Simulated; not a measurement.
# Barriers and T(E) in SiC/BP/TaC, part 2 of 2

Aim: where the metal's Fermi level sits in the semiconductor's gap in SiC/BP/TaC, and what the stack passes. The semiconductor is SiC zinc blende(111), undoped, with its far face capped by hydrogen, and the metal is TaC rock salt(111), with BP zinc blende(111) between them (whole bilayers). After relaxation the nearest pair at the metal is C–B at 2.46 Å, at a slant. The common net has a side of 3.097 Å, which strains the semiconductor by +0.0 %, the layer between by -3.7 % and the metal by -2.2 %, against typed lattice constants near PBE's. The first steps treat the bulk crystals alone.

PBE DFT, plane waves, PAW files (the session's first sound run).

So far, transmission at the Fermi level (a spin, zone mean): step 5 (the contact's transmission, atomic planes in the barrier 4 …) 0.00403. Also channels of the lower lead: step 5 0.0278.

**6. The contact's transmission, atomic planes in the barrier 6, gap between the electrodes 9.96 Å**

System of this step: SiC/BP/TaC. The cell holds 34 atoms: 14 C, 7 Si, 3 P, 3 B, 6 Ta and 1 H. Cell: a = 3.097 Å, b = 3.097 Å, c = 56.455 Å, α = 90.0°, β = 90.0°, γ = 120.0°. Regions: left electrode, 14 atoms (7 C and 7 Si); barrier, 6 atoms (3 P and 3 B); right electrode, 13 atoms (7 C and 6 Ta). Vacuum lies along c.

A thicker layer between them.

File input.yaml:

```yaml
crystal:
  lattice:
    - [3.097, 0.0, 0.0]
    - [-1.5485, 2.6820806755, 0.0]
    - [0.0, 0.0, 56.4554269068]
  atoms:
    - { symbol: C, position: [0.66666667, 0.33333333, 0.1434760207] }
    - { symbol: Si, position: [0.0, 0.0, 0.1546726296] }
    - { symbol: C, position: [0.0, 0.0, 0.1882666205] }
    - { symbol: Si, position: [0.33333333, 0.66666667, 0.1994632294] }
    - { symbol: C, position: [0.33333333, 0.66666667, 0.2330572202] }
    - { symbol: Si, position: [0.66666667, 0.33333333, 0.2442538291] }
    - { symbol: C, position: [0.66666667, 0.33333333, 0.27784782] }
    - { symbol: Si, position: [0.0, 0.0, 0.2890444289] }
[... 22 atom lines left out ...]
    - { symbol: C, position: [0.66666667, 0.33333333, 0.829515747] }
    - { symbol: Ta, position: [0.0, 0.0, 0.8527620621] }
    - { symbol: C, position: [0.33333333, 0.66666667, 0.8760083772] }
    - { symbol: H, position: [0.66666667, 0.33333333, 0.1239916228] }
kpoints:
  mp_grid: { grid: [12, 12, 1] }
scf:
  occupations: { method: fermi_dirac, width: 0.1 }
  max_iter: 150
hamiltonian:
  xc: pbe
efield:
  axis: 3
  dipole_correction: true
output:
  transmission:
    kmesh: [18, 18]
    e_range: [-2.5, 2.5]
    de: 0.05
    leads: [[5, 7], [26, 28]]
  dos: { projected: true, e_range: [-6, 5], de: 0.05 }
  write_potential: true
  write_density: true
  volumetric_format: npy
```

Launch:

```bash
dft run input.yaml --threads 4 --pin off --max-ram 16384MiB --backend cpu --events-out ev --progress --plain --runs-dir out
```

It took 1.7 min on 4 threads of Intel Xeon Platinum 8488C (Sapphire Rapids), shared host; peak memory 2.4 GiB; 6.5 min of CPU time.

This step gave:

- free energy: -70312.7462 eV
- Fermi energy: 9.492 eV
- transmission at the Fermi level (a spin, zone mean): 6.01e-4
- channels of the lower lead: 0.009259
- potential step in the lower lead: 124.9 meV
- potential step in the upper lead: 78.5 meV

One spin. Transmission, zone mean against energy, zero at the Fermi level:

| energy (eV) | transmission, zone mean |
| --- | --- |
| -2.400 | 0.0686 |
| -2.200 | 0.0445 |
| -2.050 | 0.0606 |
| -2.000 | 0.0466 |
| -1.800 | 0.0420 |
| -1.600 | 0.0215 |
| -1.400 | 0 |
| -1.200 | 0 |
| -1.000 | 0 |
| -0.800 | 0 |
| -0.600 | 0 |
| -0.400 | 0 |
| -0.200 | 0 |
| 0.000 | 6.0e-4 |
| 0.200 | 0.00367 |
| 0.400 | 0.00551 |
| 0.600 | 0.00809 |
| 0.800 | 0.0128 |
| 1.000 | 0.0213 |
| 1.200 | 0.0422 |
| 1.400 | 0.0701 |
| 1.600 | 0.105 |
| 1.800 | 0.143 |
| 2.000 | 0.153 |
| 2.200 | 0.208 |
| 2.300 | 0.226 |
| 2.400 | 0.171 |

One spin. The open channels, zone mean by energy, zero at the Fermi level:

```csv
energy (eV),lower lead,upper lead
-2.50,1.05,0.481
-2.35,0.824,0.426
-2.25,0.713,0.352
-2.10,0.583,0.278
-1.95,0.435,0.389
-1.80,0.306,0.361
-1.70,0.213,0.451
-1.55,0.0648,0.627
-1.40,0,0.664
-1.30,0,0.719
-1.15,0,0.824
-1.00,0,0.861
-0.90,0,0.861
-0.75,0,0.972
-0.60,0,1.02
-0.45,0,1.06
-0.35,0,1.07
-0.20,0,1.13
-0.05,0.00926,1.20
0.00,0.00926,1.20
0.05,0.0278,1.24
0.20,0.0648,1.33
0.35,0.0648,1.37
0.45,0.120,1.37
0.60,0.139,1.43
0.75,0.176,1.43
0.90,0.213,1.64
1.00,0.306,1.65
1.15,0.306,1.77
1.30,0.343,1.78
1.40,0.361,1.80
1.55,0.472,1.56
1.70,0.528,1.90
1.80,0.528,1.88
1.95,0.602,1.99
2.10,0.639,2.08
2.25,0.639,2.12
2.35,0.769,2.21
2.50,0.861,2.16
```

Transmission over k1 and k2. At 0.0000 eV from the Fermi level.

Values in units of 1e-2, 12 rows by 16 columns, each cell a mean:
```
0.0 0.0 0.0 0.0 0.0 0.0 0.0 0.0 0.0 0.0 0.0 0.0 0.0 0.0 0.0 0.0
0.0 0.0 0.0 0.0 0.0 0.0 0.0 0.0 0.0 0.0 0.0 0.0 0.0 0.0 0.0 0.0
0.0 0.0 0.0 0.0 0.0 0.0 0.0 0.0 0.0 0.0 0.0 0.0 0.0 0.0 0.0 0.0
0.0 0.0 0.0 0.0 0.0 0.0 0.0 0.0 0.0 0.0 0.0 0.0 0.0 0.0 0.0 0.0
0.0 0.0 0.0 0.0 0.0 0.0 0.0 0.0 0.0 0.0 0.0 0.0 0.0 0.0 0.0 0.0
3.8 0.0 0.0 0.0 0.0 0.0 0.0 0.0 0.0 0.0 0.0 0.0 0.0 0.0 0.0 0.0
0.0 0.0 0.0 0.0 0.0 0.0 0.0 0.0 0.0 0.0 0.0 0.0 0.0 0.0 0.0 0.0
0.0 0.0 0.0 0.0 0.0 0.0 0.0 0.0 0.0 0.0 0.0 0.0 0.0 0.0 0.0 0.0
0.0 0.0 0.0 0.0 0.0 0.0 0.0 0.0 0.0 0.0 0.0 0.0 0.0 0.0 0.0 0.0
0.0 0.0 0.0 0.0 0.0 0.0 0.0 0.0 0.0 0.0 0.0 0.0 0.0 0.0 0.0 0.0
0.0 0.0 0.0 0.0 0.0 0.0 0.0 0.0 0.0 0.0 0.0 0.0 0.0 0.0 0.0 0.0
3.8 0.0 0.0 0.0 0.0 0.0 0.0 0.0 3.8 0.0 0.0 0.0 0.0 0.0 0.0 0.0
```
Columns: k1 (b1) from -0.5 to 0.444; rows upwards: k2 (b2) from -0.5 to 0.444.

Projected DOS an atom over height of the atomic layer and energy from the Fermi level. Layers: H C Si C Si C Si C Si C Si C Si C Si P B P B P B C Ta C Ta C Ta C Ta C Ta C Ta C; projections on atoms miss part of the total, and the computed bands can run out at the top of the range; a column is the mean of 3 neighbouring layers, the last of those left over.

Ten even steps from '0' (0.00 states/eV) to '9' (1.54 states/eV), each cell a mean:
```
111122152152
112123246352
111122126451
112222126441
100121135362
001122124342
000011124222
000011113222
000000012123
000000012125
000000022128
000000152125
000000141126
010000120013
121101110113
242312211125
242422221121
243423332230
243423355461
232333259960
222223225740
222222222220
```
Columns: height of the atomic layer (Å) from 7.94 to 49.5 (not evenly spaced); rows upwards: energy from the Fermi level (eV) from -6 to 5.

The semiconductor's channels close between -1.50 and -0.10 eV. In the worse lead the potential repeats within 125 meV, which the program flags as too much for a lead, so a field runs through the lead, as a polar stacking gives, or the lead is short. At one or more of this run's solves the program warned of density in the dipole ramp over its bound, where dipole, forces and levels can be off.

**7. The contact's transmission, atomic planes in the barrier 8, gap between the electrodes 12.62 Å**

System of this step: SiC/BP/TaC. The cell holds 36 atoms: 14 C, 7 Si, 4 P, 4 B, 6 Ta and 1 H. Its edges and angles: a = 3.097 Å, b = 3.097 Å, c = 59.111 Å, α = 90.0°, β = 90.0°, γ = 120.0°. Regions: left electrode, 14 atoms (7 C and 7 Si); barrier, 8 atoms (4 P and 4 B); right electrode, 13 atoms (7 C and 6 Ta). Vacuum lies along c.

File input.yaml:

```yaml
crystal:
  lattice:
    - [3.097, 0.0, 0.0]
    - [-1.5485, 2.6820806755, 0.0]
    - [0.0, 0.0, 59.1111191616]
  atoms:
    - { symbol: C, position: [0.66666667, 0.33333333, 0.1370300565] }
    - { symbol: Si, position: [0.0, 0.0, 0.147723634] }
    - { symbol: C, position: [0.0, 0.0, 0.1798083437] }
    - { symbol: Si, position: [0.33333333, 0.66666667, 0.1905019212] }
    - { symbol: C, position: [0.33333333, 0.66666667, 0.2225866309] }
    - { symbol: Si, position: [0.66666667, 0.33333333, 0.2332802084] }
    - { symbol: C, position: [0.66666667, 0.33333333, 0.2653649181] }
    - { symbol: Si, position: [0.0, 0.0, 0.2760584956] }
[... 24 atom lines left out ...]
    - { symbol: C, position: [0.0, 0.0, 0.8371751132] }
    - { symbol: Ta, position: [0.33333333, 0.66666667, 0.8593770383] }
    - { symbol: C, position: [0.66666667, 0.33333333, 0.8815789635] }
    - { symbol: H, position: [0.66666667, 0.33333333, 0.1184210365] }
kpoints:
  mp_grid: { grid: [12, 12, 1] }
scf:
  occupations: { method: fermi_dirac, width: 0.1 }
  max_iter: 150
hamiltonian:
  xc: pbe
efield:
  axis: 3
  dipole_correction: true
output:
  transmission:
    kmesh: [18, 18]
    e_range: [-2.5, 2.5]
    de: 0.05
    leads: [[5, 7], [28, 30]]
  dos: { projected: true, e_range: [-6, 5], de: 0.05 }
  write_potential: true
  write_density: true
  volumetric_format: npy
```

The job ended after 1.8 min (4 threads; peak memory 2.6 GiB; 6.8 min of CPU time).

One spin. Table of transmission, zone mean by energy, zero at the Fermi level:

energy (eV), transmission, zone mean and a bar:
```
   -2.400      0.064 #########
   -2.350      0.084 ############
   -2.200      0.047 ######
   -2.000      0.028 ####
   -1.800      0.029 ####
   -1.600      0.035 #####
   -1.400      0.000 
   -1.200      0.000 
   -1.000      0.000 
   -0.800      0.000 
   -0.600      0.000 
   -0.400      0.000 
   -0.200      0.000 
    0.000      0.000 
    0.200      0.001 
    0.400      0.002 
    0.600      0.004 #
    0.800      0.007 #
    1.000      0.018 ###
    1.200      0.031 ####
    1.400      0.037 #####
    1.600      0.072 ##########
    1.800      0.115 ################
    2.000      0.183 #########################
    2.050      0.189 ##########################
    2.200      0.185 ##########################
    2.400      0.206 #############################
    2.450      0.216 ##############################
```

The semiconductor's channels close between -1.50 and -0.05 eV. In the worse lead the potential repeats within 120 meV, which the program flags as too much for a lead, so a field runs through the lead, as a polar stacking gives, or the lead is short. At one or more of this run's solves the program warned of density in the dipole ramp over its bound, where dipole, forces and levels can be off.

**8. The series together**

Times are for 4 threads of Intel Xeon Platinum 8488C (Sapphire Rapids), shared host. The runs compared:

```
no.  gap between the electrodes (Å)  potential step in the lower lead (meV)     time  memory (GiB)
  1                             7.3                                   126.1     95 s           2.2
  2                            9.96                                   124.9  1.7 min           2.4
  3                           12.62                                   120.3  1.8 min           2.6
```

The runs together. Table of transmission, zone mean by energy, zero at the Fermi level:

```csv
energy (eV),7.3,9.96,12.62
-2.50,0.0771,0.0829,0.0956
-2.35,0.0756,0.0695,0.0841
-2.30,0.0777,0.0683,0.0607
-2.25,0.0679,0.0624,0.0514
-2.10,0.0482,0.0414,0.0340
-1.95,0.0611,0.0417,0.0304
-1.80,0.0516,0.0420,0.0293
-1.70,0.0216,0.0300,0.0261
-1.55,1.2e-6,1.0e-6,0.00269
-1.40,0,0,0
-1.30,0,0,0
-1.15,0,0,0
-1.00,0,0,0
-0.90,0,0,0
-0.75,0,0,0
-0.60,0,0,0
-0.45,0,0,0
-0.35,0,0,0
-0.20,0,0,0
-0.05,0.00203,5.3e-4,1.2e-4
0.00,0.00403,6.0e-4,1.6e-4
0.05,0.00467,0.00127,3.3e-4
0.20,0.0107,0.00367,0.00116
0.35,0.0129,0.00406,0.00147
0.45,0.0139,0.00604,0.00251
0.60,0.0187,0.00809,0.00383
0.75,0.0217,0.0120,0.00636
0.90,0.0237,0.0155,0.0106
1.00,0.0373,0.0213,0.0182
1.15,0.0426,0.0381,0.0269
1.30,0.0541,0.0527,0.0394
1.40,0.0772,0.0701,0.0372
1.55,0.121,0.0966,0.0641
1.70,0.178,0.127,0.0845
1.75,0.196,0.142,0.104
1.80,0.176,0.143,0.115
1.95,0.167,0.150,0.174
2.10,0.191,0.147,0.158
2.25,0.221,0.217,0.196
2.35,0.294,0.192,0.187
2.50,0.268,0.122,0.196
```

**9. The first cell with another functional**

This step: LDA DFT, plane waves, PAW files; ballistic transmission by layer matching between semi-infinite leads.

System of this step: SiC/BP/TaC. The cell holds 32 atoms: 14 C, 7 Si, 2 P, 2 B, 6 Ta and 1 H. Cell: a = 3.097 Å, b = 3.097 Å, c = 53.800 Å, α = 90.0°, β = 90.0°, γ = 120.0°. Regions: left electrode, 14 atoms (7 C and 7 Si); barrier, 4 atoms (2 P and 2 B); right electrode, 13 atoms (7 C and 6 Ta). Vacuum lies along c.

The first cell is run again with another functional of like gap, which tests the alignment more than the gap.

File input.yaml:

```yaml
crystal:
  lattice:
    - [3.097, 0.0, 0.0]
    - [-1.5485, 2.6820806755, 0.0]
    - [0.0, 0.0, 53.799734652]
  atoms:
    - { symbol: C, position: [0.66666667, 0.33333333, 0.1505583634] }
    - { symbol: Si, position: [0.0, 0.0, 0.1623076655] }
    - { symbol: C, position: [0.0, 0.0, 0.1975599415] }
    - { symbol: Si, position: [0.33333333, 0.66666667, 0.2093092436] }
    - { symbol: C, position: [0.33333333, 0.66666667, 0.2445615196] }
    - { symbol: Si, position: [0.66666667, 0.33333333, 0.2563108217] }
    - { symbol: C, position: [0.66666667, 0.33333333, 0.2915630977] }
    - { symbol: Si, position: [0.0, 0.0, 0.3033123998] }
[... 20 atom lines left out ...]
    - { symbol: C, position: [0.33333333, 0.66666667, 0.821100209] }
    - { symbol: Ta, position: [0.66666667, 0.33333333, 0.8454940215] }
    - { symbol: C, position: [0.0, 0.0, 0.8698878341] }
    - { symbol: H, position: [0.66666667, 0.33333333, 0.1301121659] }
kpoints:
  mp_grid: { grid: [12, 12, 1] }
scf:
  occupations: { method: fermi_dirac, width: 0.1 }
  max_iter: 150
hamiltonian:
  xc: lda
efield:
  axis: 3
  dipole_correction: true
output:
  transmission:
    kmesh: [18, 18]
    e_range: [-2.5, 2.5]
    de: 0.05
    leads: [[5, 7], [24, 26]]
  dos: { projected: true, e_range: [-6, 5], de: 0.05 }
  write_potential: true
  write_density: true
  volumetric_format: npy
```

Wall time 1.7 min (4 threads); peak memory 2.2 GiB; 6.5 min of CPU time.

This step gave:

| Item | Value |
| --- | --- |
| free energy | -67530.8436 eV |
| Fermi energy | 9.166 eV |
| transmission at the Fermi level (a spin, zone mean) | 0.004143 |
| channels of the lower lead | 0.02778 |
| potential step in the lower lead | 125.8 meV |
| potential step in the upper lead | 76 meV |

One spin. The transmission, zone mean by energy, zero at the Fermi level:

energy (eV), transmission, zone mean and a bar:
```
    -2.50      0.098 ###########
    -2.35      0.072 ########
    -2.15      0.050 #####
    -2.10      0.077 ########
    -2.00      0.061 #######
    -1.90      0.075 ########
    -1.80      0.060 #######
    -1.65      0.021 ##
    -1.45      0.000 
    -1.30      0.000 
    -1.10      0.000 
    -0.95      0.000 
    -0.80      0.000 
    -0.60      0.000 
    -0.45      0.000 
    -0.25      0.000 
    -0.10      0.002 
     0.00      0.004 
     0.10      0.009 #
     0.25      0.010 #
     0.45      0.014 ##
     0.60      0.020 ##
     0.80      0.023 ##
     0.95      0.030 ###
     1.10      0.040 ####
     1.30      0.051 ######
     1.45      0.069 ########
     1.65      0.148 ################
     1.70      0.190 #####################
     1.80      0.164 ##################
     2.00      0.165 ##################
     2.15      0.212 #######################
     2.35      0.275 ##############################
     2.50      0.275 ##############################
```

One spin. Table of open channels, zone mean by energy, zero at the Fermi level:

```csv
energy (eV),lower lead,upper lead
-2.50,1.05,0.519
-2.35,0.824,0.426
-2.25,0.731,0.407
-2.10,0.583,0.296
-1.95,0.435,0.333
-1.80,0.306,0.361
-1.70,0.231,0.395
-1.55,0.120,0.534
-1.40,0,0.664
-1.30,0,0.682
-1.15,0,0.824
-1.00,0,0.861
-0.90,0,0.861
-0.75,0,0.972
-0.60,0,1.02
-0.45,0,1.06
-0.35,0,1.07
-0.20,0,1.15
-0.05,0.00926,1.17
0.00,0.0278,1.20
0.05,0.0278,1.24
0.20,0.0648,1.31
0.35,0.120,1.37
0.45,0.120,1.37
0.60,0.176,1.43
0.75,0.176,1.41
0.90,0.213,1.64
1.00,0.306,1.65
1.15,0.306,1.77
1.30,0.343,1.78
1.40,0.361,1.80
1.55,0.472,1.58
1.70,0.528,1.86
1.80,0.565,1.88
1.95,0.602,2.02
2.10,0.639,2.08
2.25,0.713,2.15
2.35,0.806,2.23
2.50,0.898,2.15
```

Transmission over k1 and k2. At 0.0000 eV from the Fermi level.

Values, 12 rows by 16 columns, each cell a mean:
```
0.009 0.062 0.000 0.000 0.000 0.000 0.000 0.000 0.071 0.000 0.000 0.000 0.000 0.000 0.000 0.000
0.000 0.000 0.000 0.000 0.000 0.000 0.000 0.000 0.000 0.000 0.000 0.000 0.000 0.000 0.000 0.000
0.000 0.000 0.000 0.000 0.000 0.000 0.000 0.000 0.000 0.000 0.000 0.000 0.000 0.000 0.000 0.000
0.000 0.000 0.000 0.000 0.000 0.000 0.000 0.000 0.000 0.000 0.000 0.000 0.000 0.000 0.000 0.000
0.000 0.000 0.000 0.000 0.000 0.000 0.000 0.000 0.000 0.000 0.000 0.000 0.000 0.000 0.000 0.000
0.132 0.062 0.000 0.000 0.000 0.000 0.000 0.000 0.000 0.000 0.000 0.000 0.000 0.000 0.000 0.071
0.000 0.000 0.000 0.000 0.000 0.000 0.000 0.000 0.000 0.000 0.000 0.000 0.000 0.000 0.000 0.000
0.000 0.000 0.000 0.000 0.000 0.000 0.000 0.000 0.000 0.000 0.000 0.000 0.000 0.000 0.000 0.000
0.000 0.000 0.000 0.000 0.000 0.000 0.000 0.000 0.000 0.000 0.000 0.000 0.000 0.000 0.000 0.000
0.000 0.000 0.000 0.000 0.000 0.000 0.000 0.000 0.000 0.000 0.000 0.000 0.000 0.000 0.000 0.000
0.000 0.000 0.000 0.000 0.000 0.000 0.000 0.000 0.036 0.000 0.000 0.000 0.000 0.000 0.000 0.036
0.123 0.000 0.000 0.000 0.000 0.000 0.000 0.000 0.158 0.000 0.000 0.000 0.000 0.000 0.000 0.036
```
Columns: k1 (b1) from -0.5 to 0.444; rows upwards: k2 (b2) from -0.5 to 0.444.

Projected DOS an atom over height of the atomic layer and energy from the Fermi level. Layers: H C Si C Si C Si C Si C Si C Si C Si P B P B C Ta C Ta C Ta C Ta C Ta C Ta C; projections on atoms miss part of the total, and the computed bands can run out at the top of the range; a column is the mean of 2 neighbouring layers, the last of those left over.

Ten even steps from '0' (0.00 states/eV) to '9' (1.63 states/eV), each cell a mean:
```
0111111322522126
1211111212544444
1211112211355553
1122222311345543
1100111212444454
0011011212343333
0000001101233222
0000000101122322
0000000001122222
0000000001112123
0000000001111125
0000000005321114
0000000013211115
1000000012100003
1122110011111102
2333221121111115
2332332222221111
1323333222422232
1333332222654473
2233333222699981
2222223221345541
2122222221222220
```
Columns: height of the atomic layer (Å) from 7.55 to 46.1 (not evenly spaced); rows upwards: energy from the Fermi level (eV) from -6 to 5.

The semiconductor's channels close between -1.50 and -0.10 eV. In the worse lead the potential repeats within 126 meV, which the program flags as too much for a lead, so a field runs through the lead, as a polar stacking gives, or the lead is short. At one or more of this run's solves the program warned of density in the dipole ramp over its bound, where dipole, forces and levels can be off.

**10. A repeat with changed settings**

This step: PBE DFT, plane waves, PAW files; ballistic transmission by layer matching between semi-infinite leads; changed: output.transmission.kmesh = [4, 4].

It is meant to test whether the mesh across the current is converged. Where the input is shown as a difference, that is against the step before, not the twin.

input.yaml: that of step 9 with these lines changed.

```diff
@@ -44,3 +44,3 @@
 hamiltonian:
-  xc: lda
+  xc: pbe
 efield:
@@ -50,3 +50,3 @@
   transmission:
-    kmesh: [18, 18]
+    kmesh: [4, 4]
     e_range: [-2.5, 2.5]
```

Run time: 50 s. Hardware: 4 threads; peak memory 2.2 GiB.

This number moved little. The mean transmission between -2.50 and +2.50 eV is 0.0585 against 0.0593 in the twin: a change of -1 %, at 0.53 times the CPU time.

Side by side:

```csv
quantity,this run,sound run,difference
"transmission at the Fermi level (a spin, zone mean)",0.037779,0.0040342,0.0337
channels of the lower lead,0.1875,0.027778,0.160
channels of the upper lead,1.5,1.2037,0.296
```

The two runs differ clearly in the transmission at the Fermi level (a spin, zone mean): 0.0378 against 0.00403.

**11. What came out**

```json
{
  "valence edge of the semiconductor lead against the Fermi level, 4 planes": "-1.55 eV",
  "conduction edge of the semiconductor lead against the Fermi level, 4 planes": "-0.10 eV",
  "valence edge of the semiconductor lead against the Fermi level, 6 planes": "-1.50 eV",
  "conduction edge of the semiconductor lead against the Fermi level, 6 planes": "-0.10 eV",
  "valence edge of the semiconductor lead against the Fermi level, 8 planes": "-1.50 eV",
  "conduction edge of the semiconductor lead against the Fermi level, 8 planes": "-0.05 eV",
  "valence edge of the semiconductor lead against the Fermi level, LDA": "-1.50 eV",
  "conduction edge of the semiconductor lead against the Fermi level, LDA": "-0.10 eV"
}
```

In words: The metal's Fermi level lies at the conduction edge of the semiconductor (edges at -1.55 and -0.10 eV), so no Schottky barrier is left for electrons in the semiconductor, and the layer between limits the current. The edges are read from the typed mesh and energy grid, to 0.05 eV at best; the semiconductor's potential still steps by 126 meV a period, so they depend on where the lead is cut. Adding 4 atomic planes to the layer under the metal moves the conduction edge by +0.05 eV, about one grid step or less. LDA moves the edges to -1.50 and -0.10 eV, 1.40 eV apart on the grid against 1.45 eV. The semiconductor is undoped and only a few nanometres thick, with its far face capped by hydrogen. A semilocal functional narrows gaps, and the two barriers add up to the gap, so their sum is too small. No spin-orbit coupling, phonons, disorder or image charges enter; the interfaces are ordered, one cell wide and lattice-matched by strain. Semilocal gaps are too small, which can bring a band edge of the barrier nearer to the Fermi level than it is.

[Logs are printed without paths, hosts, clocks, repeated set-up lines and the standing remarks that a program may print on its own settings, such as how far it seeks lower states.]

[Hosts, paths, dates, database ids (printed as entryN), source tags and the programs' standing remarks are cut or masked in the printed files.]
